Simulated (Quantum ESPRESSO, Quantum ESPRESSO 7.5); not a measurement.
## 1T-NiTe2, 1 layer: vacuum convergence

Wanted: the cheapest sound input for 1T-NiTe2, 1 layer, from a series that sets result against time.

Method: plane-wave DFT, PBE, PseudoDojo norm-conserving pseudopotentials, in Quantum ESPRESSO 7.5.

### 1. Starting point

The cell holds 3 atoms: 2 Te and 1 Ni. Cell: a = 3.780 Å, b = 3.780 Å, c = 26.504 Å, α = 90.0°, β = 90.0°, γ = 120.0°. It derives from NiTe2. Vacuum lies along c.

This run has no spin polarisation, although Ni can carry a moment. A spin-polarised state was not tried and may lie lower.

### 2. Ground state: 24 Å of vacuum

The first run is the reference of the series.

The input, c0.in:

```
&control
  prefix = 'c0'
  outdir = './out'
  pseudo_dir = './pseudo'
  calculation = 'scf'
  tprnfor = .true.
/
&system
  ibrav = 0
  nat = 3
  ntyp = 2
  ecutwfc = 90
  ecutrho = 360
  occupations = 'smearing'
  smearing = 'fd'
  degauss = 0.004
/
&electrons
  conv_thr = 1e-07
  mixing_beta = 0.4
  electron_maxstep = 120
  mixing_mode = 'local-TF'
/
ATOMIC_SPECIES
  Te  127.6000  Te.dojo-sr-pbe-0.4.1-standard.upf
  Ni  58.6934  Ni.dojo-sr-pbe-0.4.1-standard.upf
CELL_PARAMETERS angstrom
  3.78000000000000 0.00000000000000 0.00000000000000
  -1.89000000000000 3.27357602630518 0.00000000000000
  0.00000000000000 0.00000000000000 26.50396166104835
ATOMIC_POSITIONS crystal
  Te  0.666666666667 0.333333333333 0.452762502205
  Ni  0.000000000000 0.000000000000 0.500000000000
  Te  0.333333333333 0.666666666667 0.547237497795
K_POINTS automatic
  6 6 1 0 0 0
```

Run with:

```sh
$ OMP_NUM_THREADS=1 mpirun -n 4 pw.x -nk 2 -in c0.in > c0.out
```

Log:

```text
Program PWSCF v.7.5 starts
[citation notice left out]

     Parallel version (MPI & OpenMP), running on       4 processor cores
     Number of MPI processes:                 4
     Threads/MPI process:                     1

     MPI processes distributed on     1 nodes
[...]
Current dimensions of program PWSCF are:
     Max number of different atomic species (ntypx) = 10
     Max number of k-points (npk) =  40000
     Max angular momentum in pseudopotentials (lmaxx) =  4
     Message from routine setup:
     using ibrav=0 with symmetry is DISCOURAGED, use correct ibrav instead

     K-points division:     npool     =       2
     R & G space division:  proc/nbgrp/npool/nimage =       2
     Subspace diagonalization in iterative solution of the eigenvalue problem:
     a serial algorithm will be used

     Parallelization info
     --------------------
     sticks:   dense  smooth     PW     G-vecs:    dense   smooth      PW
     Min         630     630    180               127706   127706   19156
     Max         631     631    181               127729   127729   19165
     Sum        1261    1261    361               255435   255435   38321

     Using Slab Decomposition

     bravais-lattice index     =            0
     lattice parameter (alat)  =       7.1432  a.u.
     unit-cell volume          =    2213.2049 (a.u.)^3
     number of atoms/cell      =            3
     number of atomic types    =            2
     number of electrons       =        50.00
     number of Kohn-Sham states=           30
     kinetic-energy cutoff     =      90.0000  Ry
     charge density cutoff     =     360.0000  Ry
     scf convergence threshold =      1.0E-07
     mixing beta               =       0.4000
     number of iterations used =            8  local-TF  mixing
     Exchange-correlation= PBE
                           (   1   4   3   4   0   0   0)

     celldm(1)=   7.143165  celldm(2)=   0.000000  celldm(3)=   0.000000
     celldm(4)=   0.000000  celldm(5)=   0.000000  celldm(6)=   0.000000

     crystal axes: (cart. coord. in units of alat)
               a(1) = (   1.000000   0.000000   0.000000 )
               a(2) = (  -0.500000   0.866025   0.000000 )
               a(3) = (   0.000000   0.000000   7.011630 )

     reciprocal axes: (cart. coord. in units 2 pi/alat)
               b(1) = (  1.000000  0.577350 -0.000000 )
               b(2) = (  0.000000  1.154701  0.000000 )
               b(3) = (  0.000000 -0.000000  0.142620 )

     PseudoPot. # 1 for Te read from file:
     ./pseudo/Te.dojo-sr-pbe-0.4.1-standard.upf
     Pseudo is Norm-conserving + core correction, Zval = 16.0
     Generated using ONCVPSP code by D. R. Hamann
     Using radial grid of 1294 points,  6 beta functions with:
                l(1) =   0
                l(2) =   0
                l(3) =   1
                l(4) =   1
                l(5) =   2
                l(6) =   2

     PseudoPot. # 2 for Ni read from file:
     ./pseudo/Ni.dojo-sr-pbe-0.4.1-standard.upf
     Pseudo is Norm-conserving + core correction, Zval = 18.0
     Generated using ONCVPSP code by D. R. Hamann
     Using radial grid of 1372 points,  6 beta functions with:
                l(1) =   0
                l(2) =   0
                l(3) =   1
                l(4) =   1
                l(5) =   2
                l(6) =   2

     atomic species   valence    mass     pseudopotential
     Te               16.00   127.60000     Te( 1.00)
     Ni               18.00    58.69340     Ni( 1.00)

     12 Sym. Ops., with inversion, found

   Cartesian axes

     site n.     atom                  positions (alat units)
         1        Te     tau(   1) = (   0.5000000   0.2886751   3.1746032  )
         2        Ni     tau(   2) = (   0.0000000   0.0000000   3.5058150  )
         3        Te     tau(   3) = (  -0.0000000   0.5773503   3.8370269  )

     number of k points=     7  Fermi-Dirac smearing, width (Ry)=  0.0040
                       cart. coord. in units 2pi/alat
        k(    1) = (   0.0000000   0.0000000   0.0000000), wk =   0.0555556
        k(    2) = (   0.0000000   0.1924501   0.0000000), wk =   0.3333333
        k(    3) = (   0.0000000   0.3849002   0.0000000), wk =   0.3333333
        k(    4) = (   0.0000000  -0.5773503   0.0000000), wk =   0.1666667
        k(    5) = (   0.1666667   0.2886751   0.0000000), wk =   0.3333333
        k(    6) = (   0.1666667   0.4811252   0.0000000), wk =   0.6666667
        k(    7) = (   0.3333333   0.5773503   0.0000000), wk =   0.1111111

     Dense  grid:   255435 G-vectors     FFT dimensions: (  45,  45, 320)

     Estimated max dynamical RAM per process >     187.06 MB

     Estimated total dynamical RAM >     685.87 MB

     Initial potential from superposition of free atoms

     starting charge      49.9994, renormalised to      50.0000

     negative rho (up, down):  6.878E-05 0.000E+00
     Starting wfcs are   28 randomized atomic wfcs +    2 random wfcs

     total cpu time spent up to now is        1.5 secs

     per-process dynamical memory:   106.3 Mb

     Self-consistent Calculation

     iteration #  1     ecut=    90.00 Ry     beta= 0.40
     Davidson diagonalization with overlap
     ethr =  1.00E-02,  avg # of iterations =  5.1

     negative rho (up, down):  3.380E-08 0.000E+00

     total cpu time spent up to now is        6.2 secs

     total energy              =    -754.95976305 Ry
     estimated scf accuracy    <       1.04152507 Ry

     iteration #  2     ecut=    90.00 Ry     beta= 0.40
[...]
negative rho (up, down):  1.862E-08 0.000E+00

[...]
total energy              =    -755.03994548 Ry
     estimated scf accuracy    <       0.07081564 Ry

     iteration #  3     ecut=    90.00 Ry     beta= 0.40
[...]
total energy              =    -755.02577938 Ry
     estimated scf accuracy    <       0.04213455 Ry

     iteration #  4     ecut=    90.00 Ry     beta= 0.40
[...]
total energy              =    -755.03183683 Ry
     estimated scf accuracy    <       0.00333200 Ry

     iteration #  5     ecut=    90.00 Ry     beta= 0.40
[...]
total energy              =    -755.03142022 Ry
     estimated scf accuracy    <       0.00215167 Ry

     iteration #  6     ecut=    90.00 Ry     beta= 0.40
[...]
total energy              =    -755.03131370 Ry
     estimated scf accuracy    <       0.00091667 Ry

     iteration #  7     ecut=    90.00 Ry     beta= 0.40
[...]
total energy              =    -755.03115090 Ry
     estimated scf accuracy    <       0.00110028 Ry

     iteration #  8     ecut=    90.00 Ry     beta= 0.40
[...]
total energy              =    -755.03116920 Ry
     estimated scf accuracy    <       0.00101266 Ry

     iteration #  9     ecut=    90.00 Ry     beta= 0.40
[...]
negative rho (up, down):  1.800E-03 0.000E+00

[...]
total energy              =    -755.03125454 Ry
     estimated scf accuracy    <       0.00027724 Ry

     iteration # 10     ecut=    90.00 Ry     beta= 0.40
[...]
negative rho (up, down):  2.616E-03 0.000E+00

[...]
total energy              =    -755.03126979 Ry
     estimated scf accuracy    <       0.00011074 Ry

     iteration # 11     ecut=    90.00 Ry     beta= 0.40
[...]
negative rho (up, down):  2.247E-03 0.000E+00

[...]
total energy              =    -755.03127154 Ry
     estimated scf accuracy    <       0.00007076 Ry

     iteration # 12     ecut=    90.00 Ry     beta= 0.40
[...]
negative rho (up, down):  1.317E-03 0.000E+00

[...]
total energy              =    -755.03128046 Ry
     estimated scf accuracy    <       0.00002053 Ry

     iteration # 13     ecut=    90.00 Ry     beta= 0.40
[...]
negative rho (up, down):  2.807E-04 0.000E+00

[...]
total energy              =    -755.03127789 Ry
     estimated scf accuracy    <       0.00000206 Ry

     iteration # 14     ecut=    90.00 Ry     beta= 0.40
[...]
negative rho (up, down):  1.177E-04 0.000E+00

[...]
total energy              =    -755.03127852 Ry
     estimated scf accuracy    <       0.00000064 Ry

     iteration # 15     ecut=    90.00 Ry     beta= 0.40
[...]
End of self-consistent calculation

          k = 0.0000 0.0000 0.0000 ( 31951 PWs)   bands (ev):

  -104.8930 -65.3084 -65.3084 -65.2110 -38.2034 -38.2034 -38.2009 -38.2009
   -38.1879 -38.1879 -38.1726 -38.1688 -38.1642 -38.1642 -14.7676 -12.1805
    -5.8215  -5.0054  -5.0054  -3.5067  -3.5067  -2.6396  -1.4117  -0.6802
    -0.6802   0.5945   0.5945   2.9110   2.9208   3.5303

          k = 0.0000 0.1925 0.0000 ( 31915 PWs)   bands (ev):

  -104.8929 -65.3085 -65.3084 -65.2111 -38.2039 -38.2012 -38.2006 -38.1988
   -38.1885 -38.1879 -38.1712 -38.1703 -38.1639 -38.1630 -14.4376 -12.0460
    -5.5587  -5.4153  -4.9104  -3.8318  -3.6307  -2.9210  -2.1015  -1.4444
    -0.9794  -0.5452   0.6740   3.2581   3.3947   3.7857

          k = 0.0000 0.3849 0.0000 ( 31871 PWs)   bands (ev):

  -104.8929 -65.3089 -65.3085 -65.2110 -38.2051 -38.1992 -38.1964 -38.1947
   -38.1897 -38.1885 -38.1757 -38.1654 -38.1635 -38.1611 -13.5416 -11.8652
    -6.4871  -5.4187  -4.6842  -4.5506  -3.7899  -3.2991  -2.9085  -2.5971
    -2.0484  -0.2234   0.6092   2.5329   3.8118   4.4812

          k = 0.0000-0.5774 0.0000 ( 31948 PWs)   bands (ev):

  -104.8929 -65.3091 -65.3086 -65.2110 -38.2058 -38.1980 -38.1934 -38.1931
   -38.1904 -38.1895 -38.1777 -38.1633 -38.1620 -38.1611 -12.6827 -12.0983
    -7.2583  -5.7291  -4.5696  -4.3269  -3.5869  -3.3516  -3.2811  -3.0818
    -2.7776  -0.0131   0.5624   2.1352   4.3206   4.7708

          k = 0.1667 0.2887 0.0000 ( 31911 PWs)   bands (ev):

  -104.8929 -65.3088 -65.3085 -65.2110 -38.2038 -38.2001 -38.1976 -38.1962
   -38.1901 -38.1873 -38.1748 -38.1668 -38.1635 -38.1615 -13.8210 -11.8750
    -5.8947  -5.3471  -4.8770  -4.5888  -4.0175  -3.2537  -2.6118  -2.6112
    -1.2350  -0.4838   0.0317   3.8418   3.9428   4.4666

          k = 0.1667 0.4811 0.0000 ( 31905 PWs)   bands (ev):

  -104.8929 -65.3090 -65.3087 -65.2110 -38.2036 -38.1979 -38.1948 -38.1939
   -38.1922 -38.1866 -38.1786 -38.1636 -38.1624 -38.1606 -12.8386 -11.9172
    -6.8205  -5.8014  -5.0875  -4.3722  -4.1078  -3.3254  -3.3114  -2.9054
    -2.3574  -0.5016   0.1330   3.4810   4.6391   5.0943

[...]
the Fermi energy is    -0.6827 ev

!    total energy              =    -755.03127830 Ry
     estimated scf accuracy    <       0.00000006 Ry
     smearing contrib. (-TS)   =      -0.00130440 Ry
     internal energy E=F+TS    =    -755.02997390 Ry

     The total energy is F=E-TS. E is the sum of the following terms:
     one-electron contribution =   -4730.36898676 Ry
     hartree contribution      =    2362.93128665 Ry
     xc contribution           =    -141.51271672 Ry
     ewald contribution        =    1753.92044293 Ry

     convergence has been achieved in  15 iterations

     Forces acting on atoms (cartesian axes, Ry/au):

     atom    1 type  1   force =    -0.00000000    0.00000000   -0.04468203
     atom    2 type  2   force =     0.00000000    0.00000000    0.00000000
     atom    3 type  1   force =     0.00000000   -0.00000000    0.04468203

     Total force =     0.063190     Total SCF correction =     0.000019

[...]
=------------------------------------------------------------------------------=
   JOB DONE.
=------------------------------------------------------------------------------=
```

Wall time 67 s (4 MPI ranks of Arm Neoverse V1, shared host); peak memory 0.76 GiB; 4.5 min of CPU time.

This step gave:

```
free energy                          : -10272.7239 eV
energy at zero smearing              : -10272.7150 eV
Fermi energy                         : -0.6827 eV
valence top, on the run's zero       : -0.6802 eV
conduction bottom, on the run's zero : -0.5452 eV
gap by band count                    : 0.1350 eV
```

The program's own clock; routines nest. Time by routine:

| routine | wall time (s) | calls |
| --- | --- | --- |
| PWSCF | 66.29 | 1 |
| electrons | 64.3 | 1 |
| c_bands | 43.42 | 15 |
| cegterg | 41.64 | 60 |
| fftw | 35.63 | 10738 |
| h_psi | 35.52 | 392 |
| vloc_psi | 31.84 | 392 |
| mix_rho | 11.91 | 15 |
| ffts | 7.32 | 1605 |
| sum_band | 7.2 | 15 |
| calbec | 1.94 | 408 |
| add_vuspsi | 1.81 | 392 |
| h_psi:calbec | 1.76 | 392 |
| v_of_rho | 1.55 | 16 |

The run needed 15 iterations to bring the estimated error under 1e-07 Ry; the largest force on any atom, held or free, is 1.15 eV/Å.

### 3. Potential by pp.x

plot_num = 11 writes the bare and Hartree potential. It leaves out exchange and correlation, which fade slowly, so it flattens close to the surface.

The input, c0.pot.in:

```
&inputpp
  prefix = 'c0'
  outdir = './out'
  filplot = 'c0.pot.dat'
  plot_num = 11
/
```

Run with:

```sh
$ OMP_NUM_THREADS=1 mpirun -n 4 pp.x -in c0.pot.in > c0.pot.out
```

Log:

```text
[banner, memory and clock lines left out]
Program POST-PROC v.7.5 starts

          URL

     ./out/c0.save/

     IMPORTANT: XC functional enforced from input :
     Exchange-correlation= PBE
                           (   1   4   3   4   0   0   0)
     Any further DFT definition will be discarded
     Please, verify this is what you really want

     Calling punch_plot, plot_num =  11
     Writing data to file  c0.pot.dat
     Message from routine chdens:
     namelist plot not found or invalid, exiting
```

It took 1.1 s on 4 MPI ranks; peak memory 0.09 GiB; 4.2 s of CPU time.

This step gave:

* potential in the middle of the vacuum, over the valence top: 4.279 eV

Electrostatic potential energy of an electron; zero at the highest filled level of the SCF mesh. Potential energy, planar mean against z:

| z (Å) | potential energy, planar mean (eV) |
| --- | --- |
| 0 | 4.28 |
| 1 | 4.28 |
| 2 | 4.28 |
| 3 | 4.28 |
| 4 | 4.28 |
| 5 | 4.28 |
| 6 | 4.28 |
| 7 | 4.28 |
| 8 | 4.28 |
| 9 | 4.26 |
| 10 | 4.00 |
| 11 | 0.554 |
| 12 | -14.2 |
| 13 | -11.0 |
| 14 | -9.99 |
| 15 | -7.59 |
| 16 | 3.25 |
| 17 | 4.20 |
| 18 | 4.27 |
| 19 | 4.28 |
| 20 | 4.28 |
| 21 | 4.28 |
| 22 | 4.28 |
| 23 | 4.28 |
| 24 | 4.28 |
| 25 | 4.28 |
| 26 | 4.28 |

Inside the slab this potential holds the local part of the pseudopotentials, which can be repulsive at the nuclei; only its value in the vacuum has a meaning of its own.

### 4. Self-consistent run: 18 Å of vacuum

c2.in, as its differences from the input of step 2:

```diff
@@ -1,3 +1,3 @@
 &control
-  prefix = 'c0'
+  prefix = 'c2'
   outdir = './out'
@@ -29,7 +29,7 @@
   -1.89000000000000 3.27357602630518 0.00000000000000
-  0.00000000000000 0.00000000000000 26.50396166104835
+  0.00000000000000 0.00000000000000 20.50396166104835
 ATOMIC_POSITIONS crystal
-  Te  0.666666666667 0.333333333333 0.452762502205
+  Te  0.666666666667 0.333333333333 0.438939564401
   Ni  0.000000000000 0.000000000000 0.500000000000
-  Te  0.333333333333 0.666666666667 0.547237497795
+  Te  0.333333333333 0.666666666667 0.561060435599
 K_POINTS automatic
```

Run with:

```sh
$ OMP_NUM_THREADS=1 mpirun -n 4 pw.x -nk 2 -in c2.in > c2.out
```

Log:

```text
[banner, memory and clock lines left out]
Program PWSCF v.7.5 starts
[...]
Message from routine setup:
[...]
number of electrons       =        50.00
     number of Kohn-Sham states=           30
     kinetic-energy cutoff     =      90.0000  Ry
     charge density cutoff     =     360.0000  Ry
[...]
number of k points=     7  Fermi-Dirac smearing, width (Ry)=  0.0040
[...]
Dense  grid:   197623 G-vectors     FFT dimensions: (  45,  45, 240)
[...]
negative rho (up, down):  4.751E-05 0.000E+00
     Starting wfcs are   28 randomized atomic wfcs +    2 random wfcs
[...]
negative rho (up, down):  2.616E-06 0.000E+00
[...]
estimated scf accuracy    <       1.04241323 Ry
[...]
negative rho (up, down):  5.201E-08 0.000E+00
[...]
estimated scf accuracy    <       0.07670083 Ry
[...]
negative rho (up, down):  1.184E-08 0.000E+00
[...]
estimated scf accuracy    <       0.04546919 Ry
[...]
estimated scf accuracy    <       0.00350712 Ry
[...]
estimated scf accuracy    <       0.00218416 Ry
[...]
estimated scf accuracy    <       0.00094044 Ry
[...]
estimated scf accuracy    <       0.00157519 Ry
[...]
estimated scf accuracy    <       0.00082148 Ry
[...]
negative rho (up, down):  5.496E-04 0.000E+00
[...]
estimated scf accuracy    <       0.00017483 Ry
[...]
negative rho (up, down):  5.595E-04 0.000E+00
[...]
estimated scf accuracy    <       0.00005889 Ry
[...]
negative rho (up, down):  1.165E-04 0.000E+00
[...]
estimated scf accuracy    <       0.00002206 Ry
[...]
negative rho (up, down):  1.391E-05 0.000E+00
[...]
estimated scf accuracy    <       0.00000374 Ry
[...]
negative rho (up, down):  2.098E-05 0.000E+00
[...]
estimated scf accuracy    <       0.00000026 Ry
[...]
the Fermi energy is     0.3707 ev
!    total energy              =    -755.03127734 Ry
     estimated scf accuracy    <       0.00000002 Ry
     smearing contrib. (-TS)   =      -0.00130382 Ry
     internal energy E=F+TS    =    -755.02997352 Ry
[...]
one-electron contribution =   -3420.50079370 Ry
     hartree contribution      =    1709.93095654 Ry
     xc contribution           =    -141.51237196 Ry
     ewald contribution        =    1097.05223560 Ry
     convergence has been achieved in  14 iterations
[...]
Total force =     0.062807     Total SCF correction =     0.000281
[...]
```

Wall time 47 s (4 MPI ranks); peak memory 0.62 GiB; 3.2 min of CPU time.

Numbers from this step:

| Quantity | Value |
| --- | --- |
| Fermi energy | 0.3707 eV |
| valence top, on the run's zero | 0.3730 eV |
| conduction bottom, on the run's zero | 0.5083 eV |
| gap by band count | 0.1352 eV |

The program's own clock; routines nest. Time by routine:

| routine | wall time (s) | calls |
| --- | --- | --- |
| PWSCF | 46.8 | 1 |
| electrons | 45.21 | 1 |
| c_bands | 30.96 | 14 |
| cegterg | 29.38 | 56 |
| h_psi | 24.83 | 336 |
| fftw | 24.77 | 10084 |
| vloc_psi | 22.11 | 336 |
| mix_rho | 7.99 | 14 |
| sum_band | 4.94 | 14 |
| ffts | 4.81 | 1431 |
| calbec | 1.44 | 352 |
| add_vuspsi | 1.33 | 336 |
| h_psi:calbec | 1.3 | 336 |
| init_run | 1.18 | 1 |

### 5. Potential by pp.x

The input, c2.pot.in:

```
&inputpp
  prefix = 'c2'
  outdir = './out'
  filplot = 'c2.pot.dat'
  plot_num = 11
/
```

Run with:

```sh
$ OMP_NUM_THREADS=1 mpirun -n 4 pp.x -in c2.pot.in > c2.pot.out
```

It took 0.99 s on 4 MPI ranks; peak memory 0.14 GiB.

Counted from each run's own zero (the valence top), the vacuum level differs from the first run's by -0 meV.

[end of part 1 of 2]

[Logs are printed without paths, hosts, clocks, repeated set-up lines and the standing remarks that a program may print on its own settings, such as how far it seeks lower states.]

[Hosts, paths, dates, database ids (printed as entryN), source tags and the programs' standing remarks are cut or masked in the printed files.]

[Maps of the electrostatic potential energy from the unnamed code leave out the sawtooth potential of an applied field or a dipole correction, so their vacuum need not be flat; planar profiles and work functions include it.]
